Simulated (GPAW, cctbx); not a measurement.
# By hand: from a DFT structure factor to an extinction distance in NiTe2

NiTe2, P-3m1 (no. 164), a = 3.9006 Å, b = 3.9006 Å, c = 5.2451 Å, α = 90.00°, β = 90.00°, γ = 120.00°.

```csv
atom,mult.,x,y,z
Te1,2,1/3,2/3,0.2462
Ni1,1,0,0,0
```

The structure was built from the CdI2 structure type, with a starting volume within about 10 % of a database entry's, and then relaxed; it need not be the stable form.

A DFT run (GPAW, PBE, 450 eV, 7×7×5 k-points (along the axes of the calculation cell), Fermi–Dirac width 0.1 eV, spin-polarised) gives the static X-ray structure factor of 001 as 28.556 e for the conventional cell; superposed free atoms give 28.326 e. **Problem.** Find the Fourier component V of the crystal potential and the two-beam extinction distance at 300 kV in both cases, then the holographic phase shift per nanometre.

**1. Geometry**

The cell volume is Ω = 69.11 Å³ and d(001) = 5.2451 Å, so g = 1/d = 0.1907 Å⁻¹.

**2. The nuclei**

Electrons feel nuclei as well as electrons, so the nuclear charges are summed with the same phases.

Phase sums Σ exp(2πi h·x), turned so that the total is real and positive: Te +0.048, Ni +1.000. Then F_Z = 52 × (+0.048) + 28 × (+1.000) = 30.49 e. The electron term has the same sign for this reflection.

**3. Mott–Bethe**

Poisson's equation, term by term, gives V = (e/4πε₀)(F_Z − F)/(πΩg²), with e/4πε₀ = 14.3996 V Å.

The prefactor is 14.3996 × 5.2451²/(π × 69.11) = 1.82453 V per electron. Free atoms: (30.49 − 28.326) × 1.82453 = 3.945 V. Crystal: (30.49 − 28.556) × 1.82453 = 3.525 V. F changes by +0.81 % and V by -10.6 %: the same 0.23 e is measured against F_Z − F = 2.2 e in place of F = 28.3 e.

**4. Extinction distance**

In the two-beam case ξ = 1/(λU) with U = 2γm₀eV/h², that is ξ = 150.41 V Å²/(γλV).

At 300 kV, λ = 0.01969 Å and γ = 1.5871. Free atoms: ξ = 1220 Å. Crystal: ξ = 1366 Å. The thickness fringes go as sin²(πt/ξ), so the two patterns slip by a quarter of a period when t|1/ξ₁ − 1/ξ₀| = 1/4, at t ≈ 287 nm. Thermal motion, absorption and many-beam coupling, left out here, change a real pattern.

**5. Phase shift**

A slab run (normal [001], unrelaxed) gives a mean inner potential of 18.62 V; free atoms give 19.55 V. The phase shift is φ = C_E V₀ t, with C_E = (2π/λE)(E + m₀c²)/(E + 2m₀c²).

C_E = 6.526 × 10⁻³ rad/(V nm). The shift is 0.1215 rad/nm in the crystal and 0.1276 rad/nm for free atoms. A sample 50 nm thick gives φ = 6.07 rad; read with the free-atom value it would seem 47.6 nm thick.

**6. Answer**

V(001) is 3.53 V against 3.94 V, and ξ is 1366 against 1220 Å. The phase shift is 0.121 rad/nm, and free atoms would misjudge a thickness by -5 %. Limits: static atoms, two beams.

Measured cost of this study's runs, whether or not they are used above (NiTe2), on shared hosts:

| program | run | level | atoms | k-mesh | cutoff | hardware | wall time |
| --- | --- | --- | --- | --- | --- | --- | --- |
| GPAW | relaxation | PBE, spin-polarised | 3 | 6×6×3 | 570 eV | 4 MPI ranks of Arm Neoverse V1 | 2 min |
| GPAW | SCF and density | PBE, spin-polarised | 3 | 7×7×5 | 450 eV | 4 MPI ranks of Arm Neoverse V1 | 15 s |
| cctbx | structure factors | – | – | – | – | 1 thread of Arm Neoverse V1 | 0.32 s |
| GPAW | slab of the crystal | PBE, spin-polarised | – | 5×3×1 | 450 eV | 4 MPI ranks of Arm Neoverse V1 | 2.1 min |

Each time is that of one step. Some steps read the files of earlier runs, which need not all be listed here.

[Outputs are excerpts: Python notices, other lines and further rows are left out; steps that failed or that the build refused (PBEsol, TPSS) are not shown.]

[Logs are printed without paths, hosts, clocks, repeated set-up lines and the standing remarks that a program may print on its own settings, such as how far it seeks lower states.]
